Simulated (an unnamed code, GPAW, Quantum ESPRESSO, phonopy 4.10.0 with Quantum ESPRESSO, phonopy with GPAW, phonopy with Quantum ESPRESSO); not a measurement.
# LiGeBr3 (Pm-3m): frozen phonons in the unit cell

Is this structure of LiGeBr3 (Pm-3m) stable at the zone centre, and do the programs agree?

Main program and level: Quantum ESPRESSO 7.5; DFT PBE, scalar-relativistic, plane waves, JTH PAW pseudopotentials (first level).

The structure was built from a prototype and need not be the compound's stable phase.

**1. The structure**

Symmetry: Pm-3m, No. 221, cubic system. Conventional cell: a = 5.606 Å, b = 5.606 Å, c = 5.606 Å, α = 90.00°, β = 90.00°, γ = 90.00°. Nearest to Li lie 12 Br at 3.96 Å. Nearest to Ge lie 6 Br at 2.80 Å. Nearest to Br lie 2 Ge at 2.80 Å. Farther neighbours and most contacts between anions are not listed.

As a file:

```cif
data_structure
_symmetry_space_group_name_H-M 'P 1'
_symmetry_Int_Tables_number 1
_cell_length_a 5.6056
_cell_length_b 5.6056
_cell_length_c 5.6056
_cell_angle_alpha 90.000
_cell_angle_beta 90.000
_cell_angle_gamma 90.000
_cell_volume 176.14
loop_
_atom_site_label
_atom_site_type_symbol
_atom_site_fract_x
_atom_site_fract_y
_atom_site_fract_z
_atom_site_occupancy
Li1 Li 0.00000 0.00000 0.00000 1
Ge2 Ge 0.50000 0.50000 0.50000 1
Br3 Br 0.50000 0.50000 0.00000 1
Br4 Br 0.50000 0.00000 0.50000 1
Br5 Br 0.00000 0.50000 0.50000 1
```

**2. A probe with smearing**

A cheap run with smearing and empty bands tells whether the crystal has a gap, which sets the smearing width and the k meshes later on.

This step: DFT PBE, scalar-relativistic, plane waves, PAW; PAW set soft_1 (unnamed code).

input.yaml reads:

```yaml
crystal:
  lattice:
    - [5.6056, 0.0, 0.0]
    - [0.0, 5.6056, 0.0]
    - [0.0, 0.0, 5.6056]
  atoms:
    - { symbol: Li, position: [0.0, 0.0, 0.0] }
    - { symbol: Ge, position: [0.5, 0.5, 0.5] }
    - { symbol: Br, position: [0.5, 0.5, 0.0] }
    - { symbol: Br, position: [0.5, 0.0, 0.5] }
    - { symbol: Br, position: [0.0, 0.5, 0.5] }
kpoints:
  mp_grid: { grid: [4, 4, 4] }
hamiltonian:
  xc: pbe
  pseudopotentials: { kind: paw, paw: { folder: soft_1 } }
scf:
  occupations: { method: gaussian, width: 0.1 }
output:
  forces: true
  stress: true
  eigenvalues: true
```

Command:

```sh
dft run input.yaml --threads 4 --pin off --max-ram 9216MiB --backend cpu --events-out ev --progress --plain --runs-dir out
```

Numbers of over 12 decimals in the logs are rounded to 6 here.

What it wrote:

```text
Engine: dft, x86_64-unknown-linux-gnu
Pseudopotentials: kind: paw
Pseudopotential: Li, paw, valence charge 3, recommended cutoff 420 eV (normal), soft_1/Li.paw
Pseudopotential: Ge, paw, valence charge 14, recommended cutoff 420 eV (normal), soft_1/Ge.paw
Pseudopotential: Br, paw, valence charge 7, recommended cutoff 420 eV (normal), soft_1/Br.paw
Functional definition: PBE
  parameter kappa = 0.804
  parameter beta = 0.066725
  exchange = pbe_x(kappa = kappa, mu = beta*pi^2/3)
  correlation = pbe_c(beta = beta)
Crystal: 5 atoms, lattice volume = 176.143 Å³
Basis set: ecut = 420 eV, 3407 PW (Γ), exchange–correlation on 80×80×80 points (8 copies of the dense FFT grid, shifted against one another)
Bands: 24, of which v1, the nominal top of the filled ones, is band 19 counted from 1 (18 counted from 0)
Symmetry: 48 space group operations
Space group: Pm-3m (ITA 221), of the structure as read, at distance tolerance 5.6e-5 Å
[...]
--- Forces (eV/Å), atoms counted from 1 ---
  atom   1  Li    -0.00000000     0.00000000     0.00000000
  atom   2  Ge     0.00000000    -0.00000000     0.00000000
  atom   3  Br    -0.00000000     0.00000000     0.00000000
  atom   4  Br    -0.00000000     0.00000000     0.00000000
  atom   5  Br     0.00000000     0.00000000     0.00000000
  max |Σ_I F_I| component: 2.43e-29 eV/Å
--- Stress (GPa, compression-positive) ---
       -1.092908       0.000000       0.000000
       -0.000000      -1.092908       0.000000
        0.000000       0.000000      -1.092908
  P = ⅓ Tr σ = -1.0929 GPa (-10.929 kbar)
--- Band table (eV; the first three rows and the last of 10) ---
  k-point 0: bands = [... 15 lower, 0.1795, 0.2375, 0.2375, 0.2375, 3.9212, 7.6363, 7.6363, 7.6363, ... 1 higher]
  k-point 1: bands = [... 15 lower, 0.1089, 0.2243, 0.2243, 0.2370, 4.4277, 5.8229, 6.8156, 7.2928, ... 1 higher]
  k-point 2: bands = [... 15 lower, 0.0414, 0.2340, 0.2340, 0.7913, 3.9840, 5.4152, 5.7167, 7.2782, ... 1 higher]
  k-point 9: bands = [... 15 lower, 0.7723, 0.7723, 0.7723, 2.4190, 3.1771, 3.1771, 3.1771, 4.6499, ... 1 higher]
[key lines of the parts left out:]
SCF converged after 9 iterations
Free energy (F): -12852.676702 eV
Fermi energy:    2.790993 eV
```

It took 1.3 s on 4 threads of Intel Xeon at 2.70GHz, shared host; peak memory 0.47 GiB; 4.2 s of CPU time.

Worked out from the results:

| Property | Result |
| --- | --- |
| pressure | -1.093 GPa |
| volume per atom | 35.23 Å³ |
| gap on the k-mesh | 0.7581 eV |

A gap of 0.76 eV opens on this mesh, so the crystal is taken as an insulator; the start stands at -1.1 GPa.

**3. The level's own cell, Quantum ESPRESSO PBE**

A level has its own equilibrium cell, which is sought here; levels that aren't relaxed below take the first one's cell. Plane waves with JTH PAW potentials: the basis doesn't move with the atoms and converges with the cutoff.

This step: DFT PBE, scalar-relativistic, plane waves, JTH PAW pseudopotentials (Quantum ESPRESSO 7.5).

relax.py reads:

```python
import os
import numpy as np
from ase.io import read, write
from ase.calculators.espresso import Espresso, EspressoProfile
from ase.constraints import FixSymmetry
from ase.optimize import BFGS
from ase.filters import FrechetCellFilter

def calculator(label):
    return Espresso(profile=EspressoProfile(command='mpirun -n 4 pw.x -nk 4', pseudo_dir=os.path.abspath('pseudo')), directory=label,
                    pseudopotentials={'Li': 'Li.upf', 'Ge': 'Ge.upf', 'Br': 'Br.upf'}, kpts=(4, 4, 4),
                    input_data=dict(ecutwfc=68.0, ecutrho=340.0, occupations='smearing', smearing='gaussian', degauss=0.002, conv_thr=1e-10,
                                    mixing_beta=0.7, electron_maxstep=200, tprnfor=True, tstress=True, disk_io='none'))

atoms = read('POSCAR')
atoms.set_constraint(FixSymmetry(atoms, symprec=1e-3))
atoms.calc = calculator('relax')
opt = BFGS(FrechetCellFilter(atoms), trajectory='relax.traj')
if not opt.run(fmax=0.002, steps=80):
    raise RuntimeError('relaxation not converged')
print('cell', atoms.cell.cellpar().round(4), 'volume per atom', round(atoms.get_volume() / len(atoms), 4))
```

POSCAR reads:

```
Li Ge Br
 1.0000000000000000
     5.6055999999999999    0.0000000000000000    0.0000000000000000
     0.0000000000000000    5.6055999999999999    0.0000000000000000
     0.0000000000000000    0.0000000000000000    5.6055999999999999
 Li  Ge  Br 
   1   1   3
Direct
  0.0000000000000000  0.0000000000000000  0.0000000000000000
  0.4999999999999999  0.4999999999999999  0.4999999999999999
  0.4999999999999999  0.4999999999999999  0.0000000000000000
  0.4999999999999999  0.0000000000000000  0.4999999999999999
  0.0000000000000000  0.4999999999999999  0.4999999999999999
```

Command:

```sh
python relax.py
```

What it wrote:

```text
[clock times left out]
Step          Energy          fmax
BFGS:    0   -12843.180855        0.235928
BFGS:    1   -12843.183206        0.226994
BFGS:    2   -12843.210207        0.006347
BFGS:    3   -12843.210352        0.000461
cell [ 5.5093  5.5093  5.5093 90.     90.     90.    ] volume per atom 33.4434
```

Step by step:

```
step  energy less that of the first step (eV)  volume (Å³)
   1                                   0.0000       176.14
   2                                  -0.0024       175.79
   3                                  -0.0294       166.98
   4                                  -0.0295       167.22
```

```
conventional cell, symmetrised  before  after  change
                         a (Å)   5.606  5.509  -1.7 %
                         b (Å)   5.606  5.509  -1.7 %
                         c (Å)   5.606  5.509  -1.7 %
              volume (Å³/atom)   35.23  33.44  -5.1 %
```

Final coordinates:

```
Li Ge Br
1.0
     5.50926    0.00000    0.00000
     0.00000    5.50926    0.00000
     0.00000    0.00000    5.50926
Li Ge Br
1 1 3
Direct
  0.00000 0.00000 0.00000
  0.50000 0.50000 0.50000
  0.50000 0.50000 0.00000
  0.50000 0.00000 0.50000
  0.00000 0.50000 0.50000
```

Numbers from this step:

```
volume per atom : 33.44 Å³
```

The cutoff is raised for this step, since the stress converges more slowly than the forces and a low one would shrink the cell.

**4. Forces on displaced atoms, Quantum ESPRESSO PBE (own cell)**

At the zone centre all cells move alike, so single atoms of the unit cell are moved, by 0.01 Å along the few directions that symmetry leaves unlike.

forces.py reads:

```python
import os
import numpy as np
from ase.io import read, write
from ase.calculators.espresso import Espresso, EspressoProfile
from glob import glob

def calculator(label):
    return Espresso(profile=EspressoProfile(command='mpirun -n 4 pw.x -nk 4', pseudo_dir=os.path.abspath('pseudo')), directory=label,
                    pseudopotentials={'Li': 'Li.upf', 'Ge': 'Ge.upf', 'Br': 'Br.upf'}, kpts=(4, 4, 4),
                    input_data=dict(ecutwfc=50.0, ecutrho=250.0, occupations='smearing', smearing='gaussian', degauss=0.002, conv_thr=1e-10,
                                    mixing_beta=0.7, electron_maxstep=200, tprnfor=True, tstress=False, disk_io='none'))

forces = []
for name in sorted(glob('POSCAR-*')):
    atoms = read(name, format='vasp')
    atoms.calc = calculator(name.replace('POSCAR', 'disp'))
    forces.append(atoms.get_forces())
    print(name, 'energy', round(atoms.get_potential_energy(), 6), 'eV  largest force', round(float(abs(forces[-1]).max()), 5), 'eV/A', flush=True)
np.save('forces.npy', np.array(forces))
```

POSCAR reads:

```
Li Ge Br
 1.0000000000000000
     5.5092638000000012    0.0000000000000000    0.0000000000000000
     0.0000000000000000    5.5092638000000012    0.0000000000000000
     0.0000000000000000    0.0000000000000000    5.5092638000000012
 Li  Ge  Br 
   1   1   3
Direct
  0.0000000000000000  0.0000000000000000  0.0000000000000000
  0.5000000000000000  0.5000000000000000  0.5000000000000000
  0.5000000000000000  0.5000000000000000  0.0000000000000000
  0.5000000000000000  0.0000000000000000  0.5000000000000000
  0.0000000000000000  0.5000000000000000  0.5000000000000000
```

displace.py reads:

```python
import phonopy
from phonopy.interface.calculator import read_crystal_structure, write_supercells_with_displacements

cell, info = read_crystal_structure('POSCAR', interface_mode='vasp')
ph = phonopy.Phonopy(cell, supercell_matrix=[1, 1, 1], primitive_matrix='P')
ph.generate_displacements(distance=0.01)
write_supercells_with_displacements('vasp', ph.supercell, ph.supercells_with_displacements)
ph.save('phonopy_disp.yaml')
print(len(ph.supercells_with_displacements), 'displaced supercells of', len(ph.supercell), 'atoms')
```

Command:

```sh
python displace.py
python forces.py
```

What it wrote:

```text
POSCAR-001 energy -12843.207994 eV  largest force 0.0079 eV/A
POSCAR-002 energy -12843.208024 eV  largest force 0.01325 eV/A
POSCAR-003 energy -12843.20797 eV  largest force 0.00784 eV/A
```

The largest force components lie between 0.0078 and 0.013 eV/Å. The forces are taken at 50 Ry, well under the cutoff of the relaxation, so they carry a larger basis error.

**5. Force constants by phonopy, Quantum ESPRESSO PBE (own cell)**

Forces over shifts give the constants, symmetry fills in the rest, and the drift of the forces is removed so that the acoustic modes vanish at Γ.

phonons.py reads:

```python
import numpy as np
import phonopy

ph = phonopy.load('phonopy_disp.yaml', produce_fc=False, is_nac=False)
f = np.load('forces.npy')
ph.forces = f - f.mean(axis=1, keepdims=True)
ph.produce_force_constants()
ph.symmetrize_force_constants()
ph.run_qpoints([[0, 0, 0]])
print('THz', np.round(ph.qpoints.frequencies[0], 3))
ph.set_irreps([0, 0, 0], degeneracy_tolerance=0.05)
ph.show_irreps()
```

Command:

```sh
python phonons.py
```

What it wrote:

```text
THz [-5.433 -5.433 -5.433 -2.638 -2.638 -2.638 -1.041 -1.041 -1.041  0.
  0.     0.     1.516  1.516  1.516]

-------------------------------
  Irreducible representations
-------------------------------
q-point: [0. 0. 0.]
Point group: m-3m
Point group at q-point: m-3m

Original rotation matrices:

     1         2         3         4         5         6
 --------  --------  --------  --------  --------  --------
  1  0  0  -1  0  0   0 -1  0   0  1  0  -1  0  0   1  0  0
  0  1  0   0 -1  0   1  0  0  -1  0  0   0 -1  0   0  1  0
  0  0  1   0  0 -1   0  0  1   0  0 -1   0  0  1   0  0 -1

     7         8         9        10        11        12
 --------  --------  --------  --------  --------  --------
  0  1  0   0 -1  0   1  0  0  -1  0  0   0 -1  0   0  1  0
 -1  0  0   1  0  0   0 -1  0   0  1  0  -1  0  0   1  0  0
  0  0  1   0  0 -1   0  0 -1   0  0  1   0  0 -1   0  0  1

    13        14        15        16        17        18
 --------  --------  --------  --------  --------  --------
 -1  0  0   1  0  0   0  1  0   0 -1  0   0  0  1   0  0 -1
  0  1  0   0 -1  0   1  0  0  -1  0  0   1  0  0  -1  0  0
  0  0 -1   0  0  1   0  0 -1   0  0  1   0  1  0   0 -1  0

    19        20        21        22        23        24
 --------  --------  --------  --------  --------  --------
  0  0  1   0  0 -1   0  0  1   0  0 -1   0  0  1   0  0 -1
  0 -1  0   0  1  0  -1  0  0   1  0  0   0  1  0   0 -1  0
  1  0  0  -1  0  0   0 -1  0   0  1  0  -1  0  0   1  0  0

    25        26        27        28        29        30
 --------  --------  --------  --------  --------  --------
  0  0 -1   0  0  1   0  0 -1   0  0  1   0  0 -1   0  0  1
  1  0  0  -1  0  0   0 -1  0   0  1  0  -1  0  0   1  0  0
  0 -1  0   0  1  0  -1  0  0   1  0  0   0  1  0   0 -1  0

    31        32        33        34        35        36
 --------  --------  --------  --------  --------  --------
  0  0 -1   0  0  1   0  1  0   0 -1  0   1  0  0  -1  0  0
[...]
37        38        39        40        41        42
 --------  --------  --------  --------  --------  --------
[...]
43        44        45        46        47        48
 --------  --------  --------  --------  --------  --------
[...]
Transformation matrix:

 1.000  0.000  0.000
 0.000  1.000  0.000
 0.000  0.000  1.000

Rotation matrices after transformation matrix:

     E         i        C4        S4       C4^2       sgh
 --------  --------  --------  --------  --------  --------
[...]
C4        S4       C4^2       sgh       C2        sgd
 --------  --------  --------  --------  --------  --------
[...]
C4^2       sgh       C2        sgd       C3        S6
 --------  --------  --------  --------  --------  --------
[...]
C2        sgd       C3        S6        C4        S4
 --------  --------  --------  --------  --------  --------
[...]
C3        S6        C2        sgd       C3        S6
 --------  --------  --------  --------  --------  --------
[...]
C4        S4        C3        S6        C4        S4
 --------  --------  --------  --------  --------  --------
[...]
0  1  0   0 -1  0   0  0  1   0  0 -1   0  0  1   0  0 -1
  1  0  0  -1  0  0   1  0  0  -1  0  0   0 -1  0   0  1  0

    C3        S6        C2        sgd       C3        S6
 --------  --------  --------  --------  --------  --------
  0 -1  0   0  1  0  -1  0  0   1  0  0   0 -1  0   0  1  0
  0  0  1   0  0 -1   0  0  1   0  0 -1   0  0 -1   0  0  1
 -1  0  0   1  0  0   0  1  0   0 -1  0   1  0  0  -1  0  0

    C2        sgd       C3        S6        C4        S4
 --------  --------  --------  --------  --------  --------
 -1  0  0   1  0  0   0  1  0   0 -1  0   1  0  0  -1  0  0
  0  0 -1   0  0  1   0  0 -1   0  0  1   0  0 -1   0  0  1
  0 -1  0   0  1  0  -1  0  0   1  0  0   0  1  0   0 -1  0

Character table:

  1 (  -5.433): T1u
    ( 3,   0.0) ( 3, 180.0) ( 1,   0.0) ( 1, 180.0) ( 1, 180.0) ( 1,   0.0)
    ( 1,   0.0) ( 1, 180.0) ( 1, 180.0) ( 1,   0.0) ( 1, 180.0) ( 1,   0.0)
    ( 1, 180.0) ( 1,   0.0) ( 1, 180.0) ( 1,   0.0) ( 0,   0.0) ( 0,   0.0)
    ( 1, 180.0) ( 1,   0.0) ( 0,   0.0) ( 0,   0.0) ( 1,   0.0) ( 1, 180.0)
    ( 0,   0.0) ( 0,   0.0) ( 1, 180.0) ( 1,   0.0) ( 0,   0.0) ( 0,   0.0)
    ( 1,   0.0) ( 1, 180.0) ( 0,   0.0) ( 0,   0.0) ( 1,   0.0) ( 1, 180.0)
    ( 0,   0.0) ( 0,   0.0) ( 1, 180.0) ( 1,   0.0) ( 0,   0.0) ( 0,   0.0)
    ( 1, 180.0) ( 1,   0.0) ( 0,   0.0) ( 0,   0.0) ( 1,   0.0) ( 1, 180.0)

  4 (  -2.638): T1u
    ( 3,   0.0) ( 3, 180.0) ( 1,   0.0) ( 1, 180.0) ( 1, 180.0) ( 1,   0.0)
    ( 1,   0.0) ( 1, 180.0) ( 1, 180.0) ( 1,   0.0) ( 1, 180.0) ( 1,   0.0)
    ( 1, 180.0) ( 1,   0.0) ( 1, 180.0) ( 1,   0.0) ( 0,   0.0) ( 0,   0.0)
    ( 1, 180.0) ( 1,   0.0) ( 0,   0.0) ( 0,   0.0) ( 1,   0.0) ( 1, 180.0)
    ( 0,   0.0) ( 0,   0.0) ( 1, 180.0) ( 1,   0.0) ( 0,   0.0) ( 0,   0.0)
    ( 1,   0.0) ( 1, 180.0) ( 0,   0.0) ( 0,   0.0) ( 1,   0.0) ( 1, 180.0)
    ( 0,   0.0) ( 0,   0.0) ( 1, 180.0) ( 1,   0.0) ( 0,   0.0) ( 0,   0.0)
    ( 1, 180.0) ( 1,   0.0) ( 0,   0.0) ( 0,   0.0) ( 1,   0.0) ( 1, 180.0)

  7 (  -1.041): T2u
[...]
10 (  -0.000): T1u
[...]
13 (   1.516): T1u
    ( 3,   0.0) ( 3, 180.0) ( 1,   0.0) ( 1, 180.0) ( 1, 180.0) ( 1,   0.0)
    ( 1,   0.0) ( 1, 180.0) ( 1, 180.0) ( 1,   0.0) ( 1, 180.0) ( 1,   0.0)
    ( 1, 180.0) ( 1,   0.0) ( 1, 180.0) ( 1,   0.0) ( 0,   0.0) ( 0,   0.0)
    ( 1, 180.0) ( 1,   0.0) ( 0,   0.0) ( 0,   0.0) ( 1,   0.0) ( 1, 180.0)
    ( 0,   0.0) ( 0,   0.0) ( 1, 180.0) ( 1,   0.0) ( 0,   0.0) ( 0,   0.0)
    ( 1,   0.0) ( 1, 180.0) ( 0,   0.0) ( 0,   0.0) ( 1,   0.0) ( 1, 180.0)
    ( 0,   0.0) ( 0,   0.0) ( 1, 180.0) ( 1,   0.0) ( 0,   0.0) ( 0,   0.0)
    ( 1, 180.0) ( 1,   0.0) ( 0,   0.0) ( 0,   0.0) ( 1,   0.0) ( 1, 180.0)
```

Numbers from this step:

| Item | Value |
| --- | --- |
| highest optical zone-centre mode (no LO-TO term) | 50.57 cm⁻¹ |
| lowest optical zone-centre mode | -181.2 cm⁻¹ |

No LO-TO term; unit eigenvectors of the mass-weighted matrix. Modes at Γ, with each element's share of the kinetic energy (negative means imaginary):

```
mode  frequency (cm⁻¹)  symmetry  Li %  Ge %  Br %
   1            -181.2       T1u    96     0     4
   2            -181.2       T1u    96     0     4
   3            -181.2       T1u    96     0     4
   4             -88.0       T1u     0    66    34
   5             -88.0       T1u     0    66    34
   6             -88.0       T1u     0    66    34
   7             -34.7       T2u     0     0   100
   8             -34.7       T2u     0     0   100
   9             -34.7       T2u     0     0   100
  10               0.0       T1u     2    23    75
  11               0.0       T1u     2    23    75
  12               0.0       T1u     2    23    75
  13              50.6       T1u     2    12    86
  14              50.6       T1u     2    12    86
  15              50.6       T1u     2    12    86
```

Displacements in mode 3 (-181.2 cm⁻¹), the largest set to 1:
```
Li1  0.00 -0.67  1.00
Ge2  0.00  0.00  0.00
Br3  0.00  0.03  0.00
Br4  0.00  0.00 -0.04
Br5  0.00  0.03 -0.04
```

Displacements in mode 14 (50.6 cm⁻¹), the largest set to 1:
```
Li1 -0.02 -0.77  0.57
Ge2  0.02  0.55 -0.41
Br3 -0.02 -0.72 -0.75
Br4 -0.02  1.00  0.53
Br5  0.03 -0.72  0.53
```

The lowest optical mode at Γ is imaginary, 181i cm⁻¹.

**6. Forces on displaced atoms, GPAW PBE**

Plane waves don't move with the atoms and converge with the cutoff; the PAW setups add fixed atomic parts.

This step: DFT PBE, scalar-relativistic, plane waves, GPAW PAW setups (GPAW 26.7.0).

forces.py reads:

```python
import os
import numpy as np
from ase.io import read, write
from gpaw import GPAW, PW, FermiDirac
from glob import glob
from ase.parallel import parprint, world

def calculator(label):
    return GPAW(mode=PW(650), xc='PBE', kpts={'size': (4, 4, 4), 'gamma': True}, occupations=FermiDirac(0.01),
                convergence={'forces': 1e-4, 'density': 1e-7}, maxiter=200, txt=label + '.txt')

forces = []
for name in sorted(glob('POSCAR-*')):
    atoms = read(name, format='vasp')
    atoms.calc = calculator(name.replace('POSCAR', 'disp'))
    forces.append(atoms.get_forces())
    parprint(name, 'energy', round(atoms.get_potential_energy(), 6), 'eV  largest force', round(float(abs(forces[-1]).max()), 5), 'eV/A', flush=True)
if world.rank == 0:
    np.save('forces.npy', np.array(forces))
```

POSCAR is that of step 4.

displace.py is that of step 4.

Command:

```sh
python displace.py
mpirun -n 4 gpaw python forces.py
```

What it wrote:

```text
POSCAR-001 energy -14.738201 eV  largest force 0.00689 eV/A
POSCAR-002 energy -14.738223 eV  largest force 0.01196 eV/A
POSCAR-003 energy -14.738183 eV  largest force 0.00847 eV/A
```

Numbers from this step:

```
net force left over, by displaced cell : 0, 0, 0 eV/Å
```

The largest force components lie between 0.0069 and 0.012 eV/Å.

(Continued in part 2 of 2.)

[Host names and launcher messages were left out of these logs when they were recorded.]

[Logs are printed without paths, hosts, clocks, repeated set-up lines and the standing remarks that a program may print on its own settings, such as how far it seeks lower states.]

[Hosts, paths, dates, database ids (printed as entryN), source tags and the programs' standing remarks are cut or masked in the printed files.]
